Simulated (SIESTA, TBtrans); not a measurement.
# 2 layers of HfN(001) between W(100) leads (relaxed at zero bias, lead layers held): electron transport, first of a series, part 2 of 3

How does the conductance change along a series of junctions, the first being 2 layers of HfN(001) between W(100) leads (relaxed at zero bias, lead layers held)? The current runs along the third cell vector; the first and last atoms are layers of the leads.

SIESTA 5.4.2 and TBtrans 5.4.2; PBE, numerical atomic orbitals (DZP), PseudoDojo norm-conserving files converted to PSML; Green functions with half-infinite leads (the session's first sound run).

So far. Step 2 (Relaxation with the leads held): The path lists 3 of the run's 4 geometries; the energy of the last one is missing from the table. From the first geometry to the last the energy changes by -0.641 eV. Step 3 (The electrode): SIESTA lists orbital radii in bohr. The longest on the lead's atoms, 6.68 bohr, is 3.54 Å, so two such orbitals overlap up to 7.07 Å; the nearest atoms of layers two apart are 8.26 Å apart.

### 4. The junction at zero bias, 16 atoms, case layers 2

This step: PBE, numerical atomic orbitals (DZP), PseudoDojo norm-conserving files converted to PSML; periodic run of the junction (SIESTA 5.4.2).

System of this step: 2 layers of HfN(001) between W(100) leads as built, then relaxed. The cell holds 16 atoms: 12 W, 2 N and 2 Hf. Its edges and angles: a = 3.180 Å, b = 3.180 Å, c = 24.060 Å, α = 90.0°, β = 90.0°, γ = 90.0°. Regions: left electrode layer, 4 atoms (4 W); scattering region, 8 atoms (4 W, 2 N and 2 Hf); right electrode layer, 4 atoms (4 W). The structure's axis is c.

The junction runs as a periodic cell, and its Hamiltonian is saved for the transmission.

File DEV.fdf:

```
SystemLabel DEV
NumberOfAtoms 16
NumberOfSpecies 3
%block ChemicalSpeciesLabel
  1 74 W
  2 7 N
  3 72 Hf
%endblock ChemicalSpeciesLabel
LatticeConstant 1.0 Ang
%block LatticeVectors
  3.180000 0.000000 0.000000
  0.000000 3.180000 0.000000
  0.000000 0.000000 24.060000
%endblock LatticeVectors
AtomicCoordinatesFormat Ang
%block AtomicCoordinatesAndAtomicSpecies
  0.000000 0.000000 0.795000 1
  1.590000 1.590000 2.385000 1
  0.000000 0.000000 3.975000 1
  1.590000 1.590000 5.565000 1
  0.000000 0.000000 7.212594 1
  1.590000 1.590000 8.725092 1
  1.590000 1.590000 10.994811 2
  0.000000 0.000000 10.731365 3
  0.000000 0.000000 13.065169 2
  1.590000 1.590000 13.328653 3
  0.000000 0.000000 15.334888 1
  1.590000 1.590000 16.847423 1
  0.000000 0.000000 18.495000 1
  1.590000 1.590000 20.085000 1
  0.000000 0.000000 21.675000 1
  1.590000 1.590000 23.265000 1
%endblock AtomicCoordinatesAndAtomicSpecies
XC.Functional GGA
XC.Authors PBE
PAO.BasisSize DZP
PAO.EnergyShift 0.01 Ry
PAO.SplitNorm 0.15
Mesh.Cutoff 300 Ry
ElectronicTemperature 300 K
Spin non-polarized
MaxSCFIterations 200
SCF.MustConverge true
SCF.DM.Tolerance 0.0001
SCF.H.Tolerance 0.001 eV
SCF.Mixer.Method Pulay
SCF.Mixer.Weight 0.05
SCF.Mixer.History 10
WriteMullikenPop 1
%block kgrid.MonkhorstPack
  8 0 0 0.0
  0 8 0 0.0
  0 0 2 0.0
%endblock kgrid.MonkhorstPack
%block TS.Elecs
  Left
  Right
%endblock TS.Elecs
%block TS.Elec.Left
  HS ELEC.TSHS
  DM-init bulk
  chemical-potential Left
  semi-inf-direction -A3
  electrode-position 1
  bulk true
  Eta 0.0001 eV
  Out-of-core true
  tbt.Out-of-core false
%endblock TS.Elec.Left
%block TS.Elec.Right
  HS ELEC.TSHS
  DM-init bulk
  chemical-potential Right
  semi-inf-direction +A3
  electrode-position end -1
  bulk true
  Eta 0.0001 eV
  Out-of-core true
  tbt.Out-of-core false
%endblock TS.Elec.Right
%block TS.ChemPots
  Left
  Right
%endblock TS.ChemPots
%block TS.ChemPot.Left
  mu V/2
  contour.eq
    begin
      C-Left
      T-Left
    end
%endblock TS.ChemPot.Left
%block TS.Contour.C-Left
  part circle
  from -100.0 eV + V/2 to -10 kT + V/2
  points 40
  method g-legendre
%endblock TS.Contour.C-Left
%block TS.Contour.T-Left
  part tail
  from prev to inf
  points 10
  method g-fermi
%endblock TS.Contour.T-Left
%block TS.ChemPot.Right
  mu -V/2
  contour.eq
    begin
      C-Right
      T-Right
    end
%endblock TS.ChemPot.Right
%block TS.Contour.C-Right
  part circle
  from -100.0 eV - V/2 to -10 kT - V/2
  points 40
  method g-legendre
%endblock TS.Contour.C-Right
%block TS.Contour.T-Right
  part tail
  from prev to inf
  points 10
  method g-fermi
%endblock TS.Contour.T-Right
TS.Elecs.Neglect.Principal true
TS.Contours.Eq.Pole 2.5 eV
%block TS.Contours.nEq
  neq
%endblock TS.Contours.nEq
%block TS.Contour.nEq.neq
  part line
  from -|V|/2 - 5 kT to |V|/2 + 5 kT
  delta 0.02 eV
  method mid-rule
%endblock TS.Contour.nEq.neq
Diag.ParallelOverK true
SaveElectrostaticPotential true
DM.UseSaveDM true
SolutionMethod diagon
TS.HS.Save true
```

Run with:

```console
$ OMP_NUM_THREADS=1 mpirun -n 4 siesta DEV.fdf > s0.scf0.out
```

The log of the run:

```text
[set-up: chosen lines alone; mixer, timer, moment and ruler lines and repeats of a warning are left out throughout]
                           *  WELCOME TO SIESTA  *
reinit: Reading from file DEV.fdf
reinit: System Label: DEV
Semicore shell(s) with  8 electrons included in the valence for W
Semicore shell(s) with  8 electrons included in the valence for Hf
# WARNING: This information might be incomplete!
siesta: System type = bulk
initatomlists: Number of atoms, orbitals, and projectors:     16   292   464
redata: Spin configuration                          = none
redata: Mesh Cutoff                                 =   300.0000 Ry
redata: Max. number of SCF Iter                     =      200
Total number of electrons:   202.000000
siesta: k-grid: Number of k-points = 77
Attempting to read DM from file... Failed...
InitMesh: MESH = 36 x 36 x 256 = 331776
InitMesh: Mesh cutoff (required, used) =   300.000   312.889 Ry
[...]
iscf     Eharris(eV)        E_KS(eV)     FreeEng(eV)     dDmax    Ef(eV) dHmax(eV)
   scf:    1   -28272.109173   -28364.395761   -28364.409694  1.401836 -2.346927 38.632192
   scf:    2   -28075.479874   -28303.171137   -28303.196146  0.338661 -2.499797 58.979307
   scf:    3   -28355.771291   -28384.466191   -28384.474080  0.270824 -2.480652 16.580710
   scf:    4   -28393.822263   -28389.838512   -28389.844017  0.051485 -2.570349  7.494929
   scf:    5   -28396.886568   -28394.512793   -28394.519565  0.101014 -2.793968  7.531448
   scf:    6   -28396.041969   -28396.477663   -28396.486468  0.104394 -2.948008  6.465432
   scf:    7   -28397.268870   -28397.179007   -28397.187459  0.036023 -3.005927  2.483124
   scf:    8   -28383.420951   -28392.642799   -28392.660121  0.084507 -3.172524 15.146910
   scf:    9   -28398.087839   -28395.726720   -28395.739660  0.015102 -3.163477  9.481675
   scf:   10   -28361.574130   -28382.058399   -28382.075516  0.080591 -3.255640 26.054216
   scf:   11   -28367.908879   -28393.132809   -28393.144614  0.109723 -3.205167 14.884057
   scf:   12   -28394.143449   -28393.646392   -28393.658145  0.004692 -3.207849 13.926114
   scf:   13   -28398.342406   -28396.387248   -28396.398072  0.030192 -3.208747  7.636437
   scf:   14   -28397.922171   -28397.665756   -28397.674857  0.022642 -3.197302  1.200533
   scf:   15   -28397.700798   -28397.690187   -28397.698879  0.008402 -3.203746  0.366486
   scf:   16   -28397.657968   -28397.684628   -28397.693288  0.005018 -3.206938  0.686737
   scf:   17   -28397.673223   -28397.688905   -28397.697415  0.002492 -3.206886  0.446275
   scf:   18   -28397.668022   -28397.687344   -28397.696007  0.002987 -3.206478  0.548519
   scf:   19   -28397.693073   -28397.693337   -28397.701928  0.001422 -3.206762  0.061958
   scf:   20   -28397.691936   -28397.692927   -28397.701538  0.000485 -3.207142  0.182804
   scf:   21   -28397.691615   -28397.693206   -28397.701835  0.001322 -3.206506  0.139829
   scf:   22   -28397.693249   -28397.693228   -28397.701851  0.000136 -3.206622  0.134188
   scf:   23   -28397.693593   -28397.693589   -28397.702202  0.000524 -3.206897  0.004067
   scf:   24   -28397.693589   -28397.693590   -28397.702202  0.000069 -3.206887  0.007989
   scf:   25   -28397.693601   -28397.693596   -28397.702203  0.000101 -3.206971  0.000885
   scf:   26   -28397.693600   -28397.693598   -28397.702204  0.000079 -3.207044  0.000680
SCF Convergence by DM+H criterion
max |DM_out - DM_in|         :     0.0000785623
max |H_out - H_in|      (eV) :     0.0006797491
SCF cycle converged after 26 iterations
[...]
siesta: E_KS(eV) =           -28397.6936
[...]
Max    0.253740    constrained
[...]
siesta: Final energy (eV):
siesta:  Band Struct. =   -6154.495306
siesta:       Kinetic =    7779.456493
siesta:       Hartree =    3944.681499
siesta:         Edftu =       0.000000
siesta:       Eso     =       0.000000
siesta:    Ext. field =       0.000000
siesta:         Exch. =   -5917.024385
siesta:         Corr. =    -431.838981
siesta:     Bulk bias =       0.000000
siesta:   Exch.-corr. =   -6348.863366
siesta:  Ion-electron =  -17421.590076
siesta:       Ion-ion =  -16351.378148
siesta:       Ekinion =       0.000000
siesta: D3 dispersion =       0.000000
siesta:         Total =  -28397.693598
siesta:         Fermi =      -3.207044
siesta: Atomic forces (eV/Ang):
siesta:      1    0.000000   -0.000000   -0.181283
siesta:      2    0.000000    0.000000    0.108379
siesta:      3   -0.000000   -0.000000    0.253740
siesta:      4    0.000000   -0.000000    0.223432
siesta:      5    0.000000    0.000000    0.133175
siesta:      6    0.000000    0.000000    0.063899
siesta:      7   -0.000000    0.000000   -0.010336
siesta:      8   -0.000000   -0.000000   -0.225215
siesta:      9    0.000000    0.000000    0.010574
siesta:     10    0.000000    0.000000    0.224861
siesta:     11   -0.000000    0.000000   -0.063465
siesta:     12    0.000000    0.000000   -0.133550
siesta:     13   -0.000000   -0.000000   -0.223410
siesta:     14   -0.000000    0.000000   -0.253673
siesta:     15   -0.000000   -0.000000   -0.108405
siesta:     16   -0.000000    0.000000    0.181256
siesta: ----------------------------------------
siesta:    Tot   -0.000000   -0.000000   -0.000022
[...]
WARNING: BASIS_ENTHALPY and BASIS_HARRIS_ENTHALPY files are deprecated. They will be removed in future releases.
[...]
Mulliken Atomic Populations:
Atom #   charge [q] valence [e]  Species
     1    -0.003183   14.003183  W
     2    -0.001336   14.001336  W
     3    -0.014928   14.014928  W
     4     0.003512   13.996488  W
     5     0.035583   13.964417  W
     6     0.236794   13.763206  W
     7    -0.784689    5.784689  N
     8     0.528252   11.471748  Hf
     9    -0.784691    5.784691  N
    10     0.528229   11.471771  Hf
    11     0.236798   13.763202  W
    12     0.035589   13.964411  W
    13     0.003509   13.996491  W
    14    -0.014924   14.014924  W
    15    -0.001334   14.001334  W
    16    -0.003182   14.003182  W
--------------------
 Total     0.000000
[...]
Job completed
Job completed
```

Run time: 90 s. Hardware: 4 MPI ranks of Arm Neoverse V1, shared host; peak memory 1.1 GiB.

Numbers from this step:

| Quantity | Value |
| --- | --- |
| free energy | -28397.7022 eV |
| Fermi energy | -3.207 eV |
| orbitals | 292 |
| lead step | 0.09697 eV |

This run is periodic; the leads' self-energies come in only at the next step. Counted from each run's Fermi level, the end layer's on-site energies lie 0.097 eV from those of the bulk electrode, a step that scatters a little.

### 5. Transmission at zero bias, 16 atoms, case layers 2

This step: PBE, numerical atomic orbitals (DZP), PseudoDojo norm-conserving files converted to PSML; Hamiltonian of the periodic cell between leads' self-energies (TBtrans 5.4.2).

With the Hamiltonian fixed, the transmission follows on an energy grid along the real axis; no further self-consistency is needed.

File TBT.fdf:

```
TS.Voltage 0 eV
TBT.HS DEV.TSHS
%block TBT.k
  16 0 0 0.0
  0 16 0 0.0
  0 0 1 0.0
%endblock TBT.k
%block TBT.Contour.line
  from -1.02 eV to 1.02 eV
  delta 0.04 eV
  method mid-rule
%endblock TBT.Contour.line
TBT.T.Bulk true
TBT.DOS.Gf true
TBT.T.Eig 0
TBT.Elecs.Eta 0.0001 eV
%include DEV.fdf
```

Run with:

```console
$ OMP_NUM_THREADS=1 mpirun -n 4 tbtrans TBT.fdf > s0.tbt0.out
```

The log of the run:

```text
[set-up: chosen lines alone; mixer, timer, moment and ruler lines and repeats of a warning are left out throughout]
                           *  WELCOME TO TBtrans  *
reinit: Reading from file TBT.fdf
reinit: System Label: DEV
tbt: Number of transport k-points = 130
tbt: Electronic temperature (reference)             =  300.0000 K
tbt: No applied bias
tbt:           >> Electrodes <<
tbt: >> Left
tbt:   Chemical shift                               =    0.000000 eV
tbt:   Electronic temperature                       =  300.000000 K
tbt:   Electrode self-energy imaginary Eta          =  0.1000E-03 eV
tbt: >> Right
tbt:   Chemical shift                               =    0.000000 eV
tbt:   Electronic temperature                       =  300.000000 K
tbt:   Electrode self-energy imaginary Eta          =  0.1000E-03 eV
ts:              >> TBtrans contour <<
 Left principal cell is perfect!
 Right principal cell is perfect!
Region (8): [A]-device
  [ 5 -- 12 ]
  [ 1 -- 4 ]
  [ 13 -- 16 ]
  [ 8 -- 12 ]
Region (2): [TRI] device region
tbt: [memory] sum of electrode and sparse: 10.186 MB
tbt: Estimated file size of DEV.TBT.nc: 7.469 MB
[...]
Currents (ensure entire Fermi function window):
Left -> Right, V [V] / I [A]:  0.00000     V /  0.00000     A
Left -> Right, V [V] / P [W]:  0.00000     V /  0.00000     W
```

The job ended after 84 s (4 MPI ranks; peak memory 0.2 GiB).

Numbers from this step:

```yaml
transmission_at_the_fermi_level: 0.1211
open_channels_of_the_lead: 1.351
conductance: 0.1188 G₀
conductance_per_area: 9.10e13 S/m²
```

One spin. Transmission against energy, zero at the Fermi level:

```tsv
energy (eV)	transmission
-1.000	0.321
-0.920	0.242
-0.880	0.222
-0.800	0.183
-0.720	0.185
-0.640	0.188
-0.600	0.174
-0.560	0.199
-0.520	0.167
-0.480	0.176
-0.440	0.153
-0.360	0.139
-0.320	0.135
-0.240	0.136
-0.160	0.121
-0.120	0.119
-0.040	0.116
0.000	0.121
0.040	0.118
0.120	0.120
0.160	0.122
0.240	0.127
0.320	0.103
0.360	0.102
0.440	0.119
0.520	0.141
0.560	0.165
0.600	0.154
0.640	0.137
0.680	0.166
0.720	0.157
0.800	0.164
0.880	0.173
0.920	0.181
1.000	0.192
```

At the mean Fermi level; k in fractions of b1, b2. Transmission by k, the first 40 of 130 rows:

```tsv
k1	k2	weight	t
-0.4375	0	0.007812	0.08496
-0.375	0	0.007812	0.002838
-0.3125	0	0.007812	0.04499
-0.25	0	0.007812	0.06874
-0.1875	0	0.007812	0.1468
-0.125	0	0.007812	0.5156
-0.0625	0	0.007812	1.363
0	0	0.003906	1.494
0.5	0	0.003906	0.09332
-0.4375	0.0625	0.007812	0.1012
-0.375	0.0625	0.007812	0.02701
-0.3125	0.0625	0.007812	0.01675
-0.25	0.0625	0.007812	0.04273
-0.1875	0.0625	0.007812	0.09142
-0.125	0.0625	0.007812	0.3403
-0.0625	0.0625	0.007812	1.279
0	0.0625	0.007812	1.363
0.0625	0.0625	0.007812	1.279
0.125	0.0625	0.007812	0.3403
0.1875	0.0625	0.007812	0.09142
0.25	0.0625	0.007812	0.04273
0.3125	0.0625	0.007812	0.01675
0.375	0.0625	0.007812	0.02701
0.4375	0.0625	0.007812	0.1012
0.5	0.0625	0.007812	0.1202
-0.4375	0.125	0.007812	0.005507
-0.375	0.125	0.007812	0.00113
-0.3125	0.125	0.007812	0.008521
-0.25	0.125	0.007812	0.01352
-0.1875	0.125	0.007812	0.02271
-0.125	0.125	0.007812	0.07345
-0.0625	0.125	0.007812	0.3403
0	0.125	0.007812	0.5156
0.0625	0.125	0.007812	0.3403
0.125	0.125	0.007812	0.07345
0.1875	0.125	0.007812	0.02271
0.25	0.125	0.007812	0.01352
0.3125	0.125	0.007812	0.008521
0.375	0.125	0.007812	0.00113
0.4375	0.125	0.007812	0.005507
```

Mulliken DOS an atom, one spin over height of the atomic layer and energy from the Fermi level.

log10 of the mean of each cell in states/eV. Values, 12 rows by 6 columns:
```
 0.5 -0.7 -1.1 -1.1 -0.7  0.6
 0.3 -0.6 -1.1 -1.1 -0.6  0.3
 0.8 -0.8 -1.2 -1.2 -0.7  0.7
-0.2 -0.7 -1.4 -1.4 -0.7 -0.2
 0.8 -0.8 -1.3 -1.4 -0.8  1.1
 0.2 -0.6 -1.4 -1.4 -0.6  0.3
 0.5 -0.6 -1.5 -1.5 -0.6  0.5
 0.1 -0.5 -1.1 -1.1 -0.5  0.1
 0.6 -0.3 -0.7 -0.7 -0.3  0.5
-0.2 -0.2 -0.9 -0.9 -0.2 -0.2
-0.2 -0.5 -1.2 -1.2 -0.5 -0.2
-0.1 -0.4 -1.1 -1.1 -0.4 -0.1
```
Columns: height of the atomic layer (Å) from 7.21 to 16.8 (not evenly spaced); rows upwards: energy from the Fermi level (eV) from -1 to 1.

One spin. The open channels of the lead by energy, zero at the Fermi level:

```tsv
energy (eV)	open channels of the lead
-1.000	1.35
-0.920	1.38
-0.800	1.26
-0.720	1.18
-0.600	1.24
-0.520	1.15
-0.440	1.10
-0.320	1.16
-0.240	1.12
-0.160	1.18
-0.040	1.32
0.000	1.35
0.040	1.36
0.160	1.40
0.240	1.60
0.320	1.60
0.440	1.88
0.520	2.01
0.600	2.04
0.720	2.19
0.800	2.11
0.920	2.25
1.000	2.48
```

The conductance is 0.119 G0. The layers next to the electrodes carry up to 10 times the density of states of their neighbours, as a mean over the energy window, which a clean join to the bulk electrodes would not give, so these densities of states aren't the junction's own. In two junctions of this kind that were run again with their own Hamiltonian in the electrode layers, the excess vanished and the conductance moved by 4 and 5 % (one of them with a smaller broadening too); single k-points can move more. By hand: With G0 = 2e²/h = 77.48 µS, G = 0.119 × 77.48 µS = 9.21 µS, a resistance of 109 kΩ a cell. Per area that is a resistance of 0.0110 Ω µm², or 10.0 fΩ m² once the contact resistance of the lead's 1.338 channels (thermal mean) is taken off.

### 6. Self-consistent junction, 0 V, 19 atoms, case layers 3

This step: PBE, numerical atomic orbitals (DZP), PseudoDojo norm-conserving files converted to PSML; periodic run of the junction (SIESTA 5.4.2).

System of this step: 3 layers of HfN(001) between W(100) leads as built, then relaxed. The cell holds 19 atoms: 13 W, 3 N and 3 Hf. Cell: a = 3.180 Å, b = 3.180 Å, c = 27.920 Å, α = 90.0°, β = 90.0°, γ = 90.0°. Regions: left electrode layer, 4 atoms (4 W); scattering region, 11 atoms (5 W, 3 N and 3 Hf); right electrode layer, 4 atoms (4 W). The structure's axis is c.

Changed here: layers 3.

DEV.fdf: that of step 4 with these lines changed.

```diff
@@ -1,3 +1,3 @@
 SystemLabel DEV
-NumberOfAtoms 16
+NumberOfAtoms 19
 NumberOfSpecies 3
@@ -12,3 +12,3 @@
   0.000000 3.180000 0.000000
-  0.000000 0.000000 24.060000
+  0.000000 0.000000 27.920000
 %endblock LatticeVectors
@@ -20,14 +20,17 @@
   1.590000 1.590000 5.565000 1
-  0.000000 0.000000 7.212594 1
-  1.590000 1.590000 8.725092 1
-  1.590000 1.590000 10.994811 2
-  0.000000 0.000000 10.731365 3
-  0.000000 0.000000 13.065169 2
-  1.590000 1.590000 13.328653 3
-  0.000000 0.000000 15.334888 1
-  1.590000 1.590000 16.847423 1
-  0.000000 0.000000 18.495000 1
-  1.590000 1.590000 20.085000 1
-  0.000000 0.000000 21.675000 1
-  1.590000 1.590000 23.265000 1
+  -0.000000 0.000000 7.220363 1
+  1.590000 1.590000 8.734756 1
+  1.590000 1.590000 10.967144 2
+  0.000000 -0.000000 10.700628 3
+  0.000000 0.000000 13.165002 2
+  1.590000 1.590000 13.164349 3
+  1.590000 1.590000 15.360344 2
+  -0.000000 -0.000000 15.627367 3
+  1.590000 1.590000 17.590079 1
+  0.000000 0.000000 19.103224 1
+  1.590000 1.590000 20.745334 1
+  0.000000 0.000000 22.355000 1
+  1.590000 1.590000 23.945000 1
+  0.000000 0.000000 25.535000 1
+  1.590000 1.590000 27.125000 1
 %endblock AtomicCoordinatesAndAtomicSpecies
```

Run with:

```console
$ OMP_NUM_THREADS=1 mpirun -n 4 siesta DEV.fdf > s1.scf0.out
```

The log of the run:

```text
[...]
initatomlists: Number of atoms, orbitals, and projectors:     19   343   536
siesta: k-grid: Number of k-points = 77
Attempting to read DM from file... Failed...
InitMesh: MESH = 36 x 36 x 300 = 388800
[...]
iscf     Eharris(eV)        E_KS(eV)     FreeEng(eV)     dDmax    Ef(eV) dHmax(eV)
[...]
scf:   23   -32281.115942   -32281.115934   -32281.127586  0.000302 -3.098631  0.001418
   scf:   24   -32281.115937   -32281.115935   -32281.127586  0.000114 -3.098759  0.001615
   scf:   25   -32281.115940   -32281.115938   -32281.127587  0.000109 -3.098883  0.000887
   scf:   26   -32281.115938   -32281.115938   -32281.127587  0.000017 -3.098895  0.000664
[...]
SCF Convergence by DM+H criterion
max |DM_out - DM_in|         :     0.0000166395
max |H_out - H_in|      (eV) :     0.0006636983
SCF cycle converged after 26 iterations
siesta:         Total =  -32281.115938
siesta:         Fermi =      -3.098895
Job completed
```

Wall time 2.1 min (4 MPI ranks); peak memory 1.2 GiB.

This step gave:

```
free energy  : -32281.1276 eV
Fermi energy : -3.099 eV
orbitals     : 343
lead step    : 0.1476 eV
```

Counted from each run's Fermi level, the end layer's on-site energies lie 0.15 eV from those of the bulk electrode, a step that scatters a little.

(Continued in part 3 of 3.)

[Logs are printed without paths, hosts, clocks, repeated set-up lines and the standing remarks that a program may print on its own settings, such as how far it seeks lower states.]

[Hosts, paths, dates, database ids (printed as entryN), source tags and the programs' standing remarks are cut or masked in the printed files.]

[The hand estimate by Mott's formula is printed only where it lies within 25 % of the full integral.]
